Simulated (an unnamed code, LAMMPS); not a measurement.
# Relaxing amorphous 88SiO2-12TiO2 (mol %) (96 atoms), part 4 of 4

Wanted: the relaxed structure of amorphous 88SiO2-12TiO2 (mol %) (96 atoms) and its electronic structure.

unnamed code; Kohn-Sham DFT, PBE, PAW (set soft_2), plane waves.

The cell: 28 Si, 4 Ti and 64 O. The quench rate of 50 K/ps is many orders above laboratory rates. The network of bonds at the start is that of the classical potential that made the cell. Only the Γ point is sampled in the main run, in a cell whose shortest periodic width is 11 Å.

So far. Step 4 (Cell and atoms relaxed): The relaxation changed the energy by -54.4 meV/atom, and atoms moved by 0.29 Å r.m.s., 0.83 Å at most. Step 7 (K-mesh 2×2×2): Forces differ from those of the single point at the relaxed geometry by 2.7 meV/Å r.m.s.; the energy by -0.40 meV/atom. It took 3.8 min and 11 cycles; the reference's time can't be set against it, since the two runs asked for unlike analyses.

### 8. Functional HSE06

HSE06 mixes in a quarter of exact exchange at short range, which counters self-interaction, at a higher cost.

This step: Kohn-Sham DFT, HSE06, PAW (set soft_2), plane waves (unnamed code).

The input, input.yaml:

```yaml
crystal:
  lattice:
    - [11.34955, 0.06099, 0.20227]
    - [0.06099, 10.66369, -0.33471]
    - [0.20227, -0.33471, 11.11734]
  atoms:
    [... the 96 atom lines of step 6 ...]
kpoints:
  mp_grid: { grid: [1, 1, 1] }
hamiltonian:
  xc: hse06
scf:
  occupations: { method: fermi_dirac, width: 0.025 }
output:
  forces: true
  stress: true
  populations: true
  dos:
    method: { smearing: { sigma: 0.08 } }
    de: 0.05
    projected: { site_lists: { O: [O], Si: [Si], Ti: [Ti] } }
  eigenvalues: true
```

Launch:

```sh
dft run input.yaml --threads 4 --pin off --max-ram 8192MiB --backend cpu --events-out ev --progress --plain --runs-dir out
```

Numbers of over 12 decimals in the logs are rounded to 6 here.

What it wrote:

```text
Warning: output.stress: scf.convergence.dr2_threshold = 1e-7 eV (the SCF's general default) is looser than the 1.6e-9 eV advised for a printed stress (1e-10 eV for each atom of the cell: 96, of which 16 are counted). What an SCF threshold leaves in a stress goes as its square root, and in the free energy as the threshold itself, and one threshold admits the most on a small cell: [...]
Warning: output.stress: scf.exx.energy_threshold = 1e-6 eV is looser than the 1.6e-7 eV advised for a stress under a hybrid functional (1e-8 eV for each atom of the cell: 96, of which 16 are counted). Every SCF of the exchange loop can meet its threshold on dr2 while the loop round them stops early: [...]
exact exchange: scf.exx.singularity resolves to wigner_seitz, which cuts the screened interaction at the faces of the exchange supercell's Wigner-Seitz cell, so that each pair interacts once, at the shortest of its separations (the periodic images that this leaves out come, [...]
[...]
Crystal: 96 atoms, lattice volume = 1343.753 Å³
Basis set: ecut = 420 eV, 26231 PW (Γ), exchange–correlation on 160×144×150 points (8 copies of the dense FFT grid, shifted against one another)
Bands: 368, of which v1, the nominal top of the filled ones, is band 272 counted from 1 (271 counted from 0)
Symmetry: 1 space group operations
[...]
k-points: 1
[...]
SCF iter   1: F=—  HF=-64218.339497 eV  |F-HF|=—  |Δ(HF+E_count)|=         —  Δρ=2.62e-3  dr2=1.23e-1  ethr=1.77e-3  ⟨swp⟩=14.0  Hψ=2087  notcnv=0
[...]
SCF iter   5: F=-64218.350213 eV  HF=-64218.350314 eV  |F-HF|=1.01e-4  |Δ(HF+E_count)|=   4.02e-4  Δρ=2.55e-4  dr2=5.92e-4  ethr=7.91e-7  ⟨swp⟩=4.0  Hψ=686  notcnv=0  defer=7
SCF 1 stopped early in 5 iterations: F = -64218.350213 eV  dr2 = 5.92e-4
[...]
Exchange kernel: α = 0.2500, screened, ω = 0.2079 Å⁻¹, Wigner–Seitz truncation, v(0) = 949.2142 eV·Å³, q-mesh 1×1×1, nearest image of the exchange supercell L = 10.67 Å, pair-density grid 54×54×54, without the augmentation charges, whose exchange is taken in its separable form (sized by the pseudopotential files, 75×72×75 at the most)
Frozen-core exchange: fock
SCF iter   1: F=—  HF=-64224.082178 eV  |F-HF|=—  |Δ(HF+E_count)|=         —  Δρ=1.33e-2  dr2=3.67e0  ethr=1.09e-6  ⟨swp⟩=15.0  Hψ=2039  notcnv=0
[...]
SCF iter   8: F=-64223.394753 eV  HF=-64223.394780 eV  |F-HF|=2.74e-5  |Δ(HF+E_count)|=   1.32e-4  Δρ=4.89e-5  dr2=5.87e-5  ethr=5.02e-9  ⟨swp⟩=7.0  Hψ=1500  notcnv=0  defer=4
SCF 2 stopped early in 8 iterations: F = -64223.394753 eV  dr2 = 5.87e-5
  Residual-converged pass: ⟨swp⟩=4.0  Hψ=1073  notcnv=0  max |occ|·‖R‖ = 4.7e-6 eV (tolerance 6.7e-6 eV)  dr2=5.96e-5  dr2_onsite=3.11e-6  max |Δocc| = 0.0e0
hybrid outer 1: dexx = +2.469e-1 eV, tail = 3.99e-4 eV
[...]
Frozen-core exchange: fock
SCF iter   1: F=—  HF=-64223.390331 eV  |F-HF|=—  |Δ(HF+E_count)|=         —  Δρ=8.11e-5  dr2=9.59e-5  ethr=3.67e-7  ⟨swp⟩=17.0  Hψ=986  notcnv=0
[...]
SCF iter   6: F=—  HF=-64223.390317 eV  |F-HF|=—  |Δ(HF+E_count)|=   1.14e-7  Δρ=2.36e-6  dr2=9.42e-8  ethr=1.39e-11  ⟨swp⟩=12.0  Hψ=1125  notcnv=0  defer=10
SCF iter   7: F=-64223.390317 eV  HF=-64223.390317 eV  |F-HF|=5.24e-10  |Δ(HF+E_count)|=   1.90e-8  Δρ=3.22e-7  dr2=1.25e-9  ethr=1.39e-11  ⟨swp⟩=6.0  Hψ=699  notcnv=0  defer=6
SCF 3 converged in 7 iterations: F = -64223.390317 eV  dr2 = 1.25e-9
[...]
hybrid outer 2: dexx = +5.003e-6 eV, tail = 6.21e-8 eV, Δε = 4.80e-3 eV (about 7.09e-5 eV left of the loop's levels), ΔF = 1.07e-2 eV/Å (tail 8.06e-4)
hybrid SCF converged: 2 outer / 15 inner (+5 warm-up), last move |dexx| = 5.00e-6 eV, tail = 6.21e-8 eV
Stability not checked: this state was not tested for a lower state beside it, because the functional holds exact exchange (a hybrid, or Hartree-Fock), whose exchange loop this test does not read (fock_operator; see scf.lower_state_search)
Free energy (F): -64223.390317 eV
Frozen-core exchange: fock
[...]
Internal energy: -64223.390317 eV  (E = F + TS)
E sigma→0 (E₀):  -64223.390317 eV
Fermi energy:    3.955222 eV
[...]
Σ components = -64223.390317   (vs F -64223.390317, Δ=0.00e0)
--- Forces (eV/Å), atoms counted from 1 ---
  atom   1  Si     0.00078288     0.00263636    -0.01272590
  atom   2  Si     0.04295240     0.00699564    -0.05048408
  atom   3  Si     0.05870142     0.01375492     0.00103551
  atom   4  Si    -0.04422174    -0.04039016     0.01448108
[...]
atom  96  O      0.25215244    -0.02434619    -0.17214796
  max |Σ_I F_I| component: 3.60e-4 eV/Å
--- Stress (GPa, compression-positive) ---
       -5.085115       0.032838       0.009912
        0.032832      -5.058325       0.017330
        0.009912       0.017329      -5.105800
  P = ⅓ Tr σ = -5.0831 GPa (-50.831 kbar)
--- Band table (eV) ---
[...]
--- Löwdin populations: 96 sites ---
  site symbol       q [e]
     0     Si      2.1418
     1     Si      2.1593
     2     Si      2.1540
[...]
95      O      6.8042
  spilling = 0.012184 (of n_electrons = 544.000000)
```

Wall time 6 min (4 threads of Arm Neoverse V1, shared host); peak memory 4 GiB.

The program notes that the exchange threshold is loose for the stress and the SCF threshold is loose for the stress.

Geometry and reference: those of the single point at the relaxed geometry.

Forces differ from those of the single point at the relaxed geometry by 189 meV/Å r.m.s.; the pressure by -5.1 GPa and the gap by +1.7 eV. It took 6 min and 20 cycles; the reference's time can't be set against it, since the two runs asked for unlike analyses.

Numbers from this run:

```yaml
free_energy: -64223.3903 eV
free_energy_per_atom: -668.9936 eV/atom
scf_cycles: 20
pressure: -5.083 GPa
r_m_s_force_component: 0.1897 eV/Å
longest_force: 0.6841 eV/Å
fermi_energy: 3.955 eV
spacing_of_highest_filled_and_lowest_empty_level: 4.363 eV
spilling_of_the_projection: 0.01218
```

Length of the force by element and coordination:

```
element  coordination  atoms  mean length of the force (eV/Å)  spread   least    most
      O           all     64                            0.367   0.132  0.0806   0.684
      O             2     62                            0.371   0.132  0.0806   0.684
      O             3      2                            0.233  0.0344   0.199   0.268
     Si           all     28                           0.0768  0.0345   0.013   0.150
     Si             4     27                           0.0773   0.035   0.013   0.150
     Si             5      1                           0.0635       0  0.0635  0.0635
     Ti           all      4                            0.305   0.133  0.0903   0.440
     Ti             4      3                            0.278   0.144  0.0903   0.440
     Ti             5      1                            0.387       0   0.387   0.387
```

Löwdin charges by element and coordination (they lack the spilled electrons, 0.069 e an atom on average):

```
element  coordination  atoms  mean charge (e)  spread   least    most
      O           all     64           -0.795  0.0348  -0.832  -0.678
      O             2     62           -0.796  0.0345  -0.832  -0.678
      O             3      2           -0.788  0.0421  -0.830  -0.746
     Si           all     28             1.82  0.0207    1.77    1.86
     Si             4     27             1.83  0.0197    1.77    1.86
     Si             5      1             1.79       0    1.79    1.79
     Ti           all      4             1.62  0.0155    1.59    1.63
     Ti             4      3             1.61  0.0151    1.59    1.63
     Ti             5      1             1.63       0    1.63    1.63
```

States in the cell by windows of 1 eV, zero at the Fermi level; the larger projections on atomic orbitals stand beside the total:

```
from (eV)  to (eV)  total   O p  Si p  Ti d
      -10       -9   19.7  14.6   3.1   0.1
       -9       -8   38.3  29.3   6.9   0.6
       -8       -7   37.7  29.0   4.6   1.9
       -7       -6   42.1  35.9   2.7   1.2
       -6       -5   68.3  61.4   2.3   1.9
       -5       -4   76.4  71.5   1.6   1.2
       -4       -3   53.6  51.6   0.6   0.4
       -3       -2    8.0   7.7   0.2   0.0
       -2        2    0.0   0.0   0.0   0.0
        2        3   17.8   2.4   0.4  14.1
        3        4   17.3   2.4   0.6  11.2
        4        5    6.9   1.0   0.3   4.1
```

Between -26 and -10 eV lie 168 more states.

The stored curve holds about 512 of the 544 electrons; the rest, give or take the few that broadening carries across the Fermi level, lie in deeper levels below its range.

The levels nearest the highest filled one (over half full), pooled over k-points and spins:

```
level less the highest filled one (eV)  occupation
                                 -1.06           2
                                -0.924           2
                                -0.602           2
                                -0.477           2
                                -0.228           2
                                     0           2
                                  4.36           0
                                  4.56           0
                                  4.61           0
                                  4.81           0
                                  4.82           0
                                  4.90           0
```

### 9. Functional r2SCAN (500 eV)

The meta-GGA r2SCAN uses the kinetic energy density as well as the density and its gradient. Besides, the cutoff goes from 420 to 500 eV.

This step: Kohn-Sham DFT, r2SCAN, PAW (set soft_2), plane waves (unnamed code).

input.yaml, as its differences from that of step 8:

```diff
@@ -10,3 +10,3 @@
 hamiltonian:
-  xc: hse06
+  xc: r2scan
 scf:
```

What it wrote:

```text
[...]
Crystal: 96 atoms, lattice volume = 1343.753 Å³
Basis set: ecut = 500 eV, 34121 PW (Γ), exchange–correlation on 360×320×360 points (64 copies of the dense FFT grid, shifted against one another)
Bands: 368, of which v1, the nominal top of the filled ones, is band 272 counted from 1 (271 counted from 0)
Symmetry: 1 space group operations
[...]
k-points: 1
[...]
SCF iter   1: F=—  HF=-64413.084748 eV  |F-HF|=—  |Δ(HF+E_count)|=         —  Δρ=1.09e-2  dr2=2.08e0  dr2_τ=7.61e0  ethr=1.77e-3  ⟨swp⟩=5.0  Hψ=1623  notcnv=0  defer=76
[...]
SCF iter  11: F=—  HF=-64415.250219 eV  |F-HF|=—  |Δ(HF+E_count)|=   2.18e-7  Δρ=4.42e-6  dr2=3.40e-7  dr2_τ=3.63e-8  ethr=2.64e-10  ⟨swp⟩=2.0  Hψ=548  notcnv=0  defer=90
SCF iter  12: F=-64415.250219 eV  HF=-64415.250219 eV  |F-HF|=7.53e-8  |Δ(HF+E_count)|=   2.41e-7  Δρ=1.31e-6  dr2=3.99e-8  dr2_τ=1.46e-9  ethr=1.84e-11  ⟨swp⟩=16.0  Hψ=2089  notcnv=0
SCF 1 converged in 12 iterations: F = -64415.250219 eV  dr2 = 3.99e-8
[...]
SCF converged after 12 iterations
Free energy (F): -64415.250219 eV
[...]
Internal energy: -64415.250219 eV  (E = F + TS)
E sigma→0 (E₀):  -64415.250219 eV
Fermi energy:    4.128398 eV
[...]
Σ components = -64415.250219   (vs F -64415.250219, Δ=0.00e0)
--- Forces (eV/Å), atoms counted from 1 ---
  atom   1  Si     0.00595285     0.00299188    -0.01488663
  atom   2  Si     0.05965976    -0.00033841    -0.09701909
  atom   3  Si     0.07660231     0.02964940     0.01689512
  atom   4  Si    -0.03756330    -0.00180974     0.01770184
[...]
atom  96  O      0.19491231    -0.01502115    -0.14100076
  max |Σ_I F_I| component: 4.36e-5 eV/Å
--- Stress (GPa, compression-positive) ---
       -4.751345       0.038041       0.047769
        0.038043      -4.737884       0.011176
        0.047768       0.011176      -4.755815
  P = ⅓ Tr σ = -4.7483 GPa (-47.483 kbar)
--- Band table (eV) ---
[...]
--- Löwdin populations: 96 sites ---
  site symbol       q [e]
     0     Si      2.1378
     1     Si      2.1551
     2     Si      2.1492
[...]
95      O      6.8070
  spilling = 0.011934 (of n_electrons = 544.000000)
```

The job ended after 70 s (4 threads; peak memory 3.8 GiB).

Geometry and reference: those of the single point at the relaxed geometry.

Forces differ from those of the single point at the relaxed geometry by 153 meV/Å r.m.s.; the pressure by -4.7 GPa and the gap by +0.35 eV. It took 70 s and 12 cycles; the reference's time can't be set against it, since the two runs asked for unlike analyses.

### 10. Functional PBEsol

PBEsol restores the gradient expansion of exchange for slowly varying densities and usually gives shorter bonds in solids than PBE.

This step: Kohn-Sham DFT, PBEsol, PAW (set soft_2), plane waves (unnamed code).

input.yaml, as its differences from that of step 9:

```diff
@@ -10,3 +10,3 @@
 hamiltonian:
-  xc: r2scan
+  xc: pbesol
 scf:
```

What it wrote:

```text
[...]
Crystal: 96 atoms, lattice volume = 1343.753 Å³
Basis set: ecut = 420 eV, 26231 PW (Γ), exchange–correlation on 160×144×150 points (8 copies of the dense FFT grid, shifted against one another)
Bands: 368, of which v1, the nominal top of the filled ones, is band 272 counted from 1 (271 counted from 0)
Symmetry: 1 space group operations
[...]
k-points: 1
[...]
SCF iter   1: F=—  HF=-63293.990522 eV  |F-HF|=—  |Δ(HF+E_count)|=         —  Δρ=1.21e-2  dr2=1.59e0  ethr=1.77e-3  ⟨swp⟩=5.0  Hψ=1622  notcnv=0  defer=77
[...]
SCF iter  11: F=—  HF=-63293.563048 eV  |F-HF|=—  |Δ(HF+E_count)|=   3.38e-7  Δρ=4.64e-6  dr2=3.42e-7  ethr=1.15e-10  ⟨swp⟩=2.0  Hψ=547  notcnv=0  defer=90
SCF iter  12: F=-63293.563048 eV  HF=-63293.563048 eV  |F-HF|=2.32e-9  |Δ(HF+E_count)|=   8.70e-9  Δρ=1.62e-6  dr2=4.58e-8  ethr=1.84e-11  ⟨swp⟩=13.0  Hψ=2153  notcnv=0
SCF 1 converged in 12 iterations: F = -63293.563048 eV  dr2 = 4.58e-8
[...]
SCF converged after 12 iterations
Free energy (F): -63293.563048 eV
[...]
Internal energy: -63293.563048 eV  (E = F + TS)
E sigma→0 (E₀):  -63293.563048 eV
Fermi energy:    4.236091 eV
[...]
Σ components = -63293.563048   (vs F -63293.563048, Δ=0.00e0)
--- Forces (eV/Å), atoms counted from 1 ---
  atom   1  Si    -0.02801704     0.00738947     0.01533561
  atom   2  Si     0.01885050     0.02947319    -0.01694453
  atom   3  Si    -0.03900983    -0.01623968    -0.05951362
  atom   4  Si     0.01058052     0.01603037    -0.04559227
[...]
atom  96  O      0.08809339    -0.02160840    -0.07151234
  max |Σ_I F_I| component: 4.30e-5 eV/Å
--- Stress (GPa, compression-positive) ---
       -2.803347       0.061908       0.013248
        0.061907      -2.799767      -0.004350
        0.013248      -0.004350      -2.821061
  P = ⅓ Tr σ = -2.8081 GPa (-28.081 kbar)
--- Band table (eV) ---
[...]
--- Löwdin populations: 96 sites ---
  site symbol       q [e]
     0     Si      2.2307
     1     Si      2.2475
     2     Si      2.2403
[...]
95      O      6.7582
  spilling = 0.012119 (of n_electrons = 544.000000)
```

Run time: 29 s. Hardware: 4 threads; peak memory 1.7 GiB.

Geometry and reference: those of the single point at the relaxed geometry.

Forces differ from those of the single point at the relaxed geometry by 68 meV/Å r.m.s.; the pressure by -2.8 GPa and the gap by +0.0066 eV.

### 11. Cost against change

Each row is set against the single point at the relaxed geometry (Kohn-Sham DFT, PBE, PAW (set soft_2), plane waves; r.m.s. force component 0.00501 eV/Å). Energies are set beside the reference only for runs with its functional, potentials and electron count. Times are for 4 threads of Arm Neoverse V1, shared host. The reference's time includes grids, which some other runs skip.

```
                       run  Δ force, r.m.s. (meV/Å)  Δ energy (meV/atom)  Δ pressure (GPa)  Δ gap (eV)  cycles     time  host memory (GiB)
                 reference                        -                    -                 -           -      11     27 s                1.7
              k-mesh 2×2×2                     2.65               -0.398            0.0023     -8.0e-4      11  3.8 min                6.4
          functional HSE06                      189                    -             -5.08        1.72      20    6 min                4.0
functional r2SCAN (500 eV)                      153                    -             -4.74       0.349      12     70 s                3.8
         functional PBEsol                     67.6                    -             -2.80      0.0066      12     29 s                1.7
```

### 12. Summary of results

* energy change in the relaxation: -54.41 meV/atom
* r.m.s. displacement: 0.293 Å
* largest displacement: 0.828 Å
* free energy per atom: -668.9406 eV/atom
* pressure: -0.004989 GPa
* r.m.s. force component: 0.00501 eV/Å
* gap (highest filled to lowest empty level): 2.647 eV
* wall time of the 7 DFT runs: 21 min

Relaxation lowers the energy by 54.4 meV/atom and moves atoms by 0.29 Å r.m.s.; the r.m.s. force component goes from 0.86 to 0.0050 eV/Å. Displacements are taken in the final cell, so they leave out its strain. By the final cutoffs 0 of 128 bonded pairs parted and 2 joined. The cell shrank by 5.3 % in volume. From the first step to the last the energy fell by 5.224 eV, across changes of basis, and the largest move was 0.83 Å (O74). The O-Ti bonds change most in mean length: from 1.800 Å (spread 0.028) to 1.869 Å (spread 0.147), and their number from 16 to 17. With the cutoffs above, 97 % of O atoms have 2, 96 % of Si atoms have 4 and 75 % of Ti atoms have 4 bonded neighbours. Counting bonds to Si alone, not to Ti, 73 % of the oxygens join two of these atoms and 25 % one; 2 % join three. Between filled and empty levels lie 2.65 eV (at Γ alone); a semilocal functional tends to put such gaps too low. In a disordered cell it changes from sample to sample, and tail or defect levels can set it.

Among the changes of functional, dispersion, potentials or spin set against this reference, functional HSE06 moves the forces most, by 189 meV/Å r.m.s. The gap changes by +1.72 eV with HSE06.

What to keep in mind: The network of bonds at the start is that of the classical potential that made the cell; in DFT 0 of its 128 bonded pairs passed out of the cutoffs and 2 came within them.

[Logs are printed without paths, hosts, clocks, repeated set-up lines and the standing remarks that a program may print on its own settings, such as how far it seeks lower states.]

[Hosts, paths, dates, database ids (printed as entryN), source tags and the programs' standing remarks are cut or masked in the printed files.]
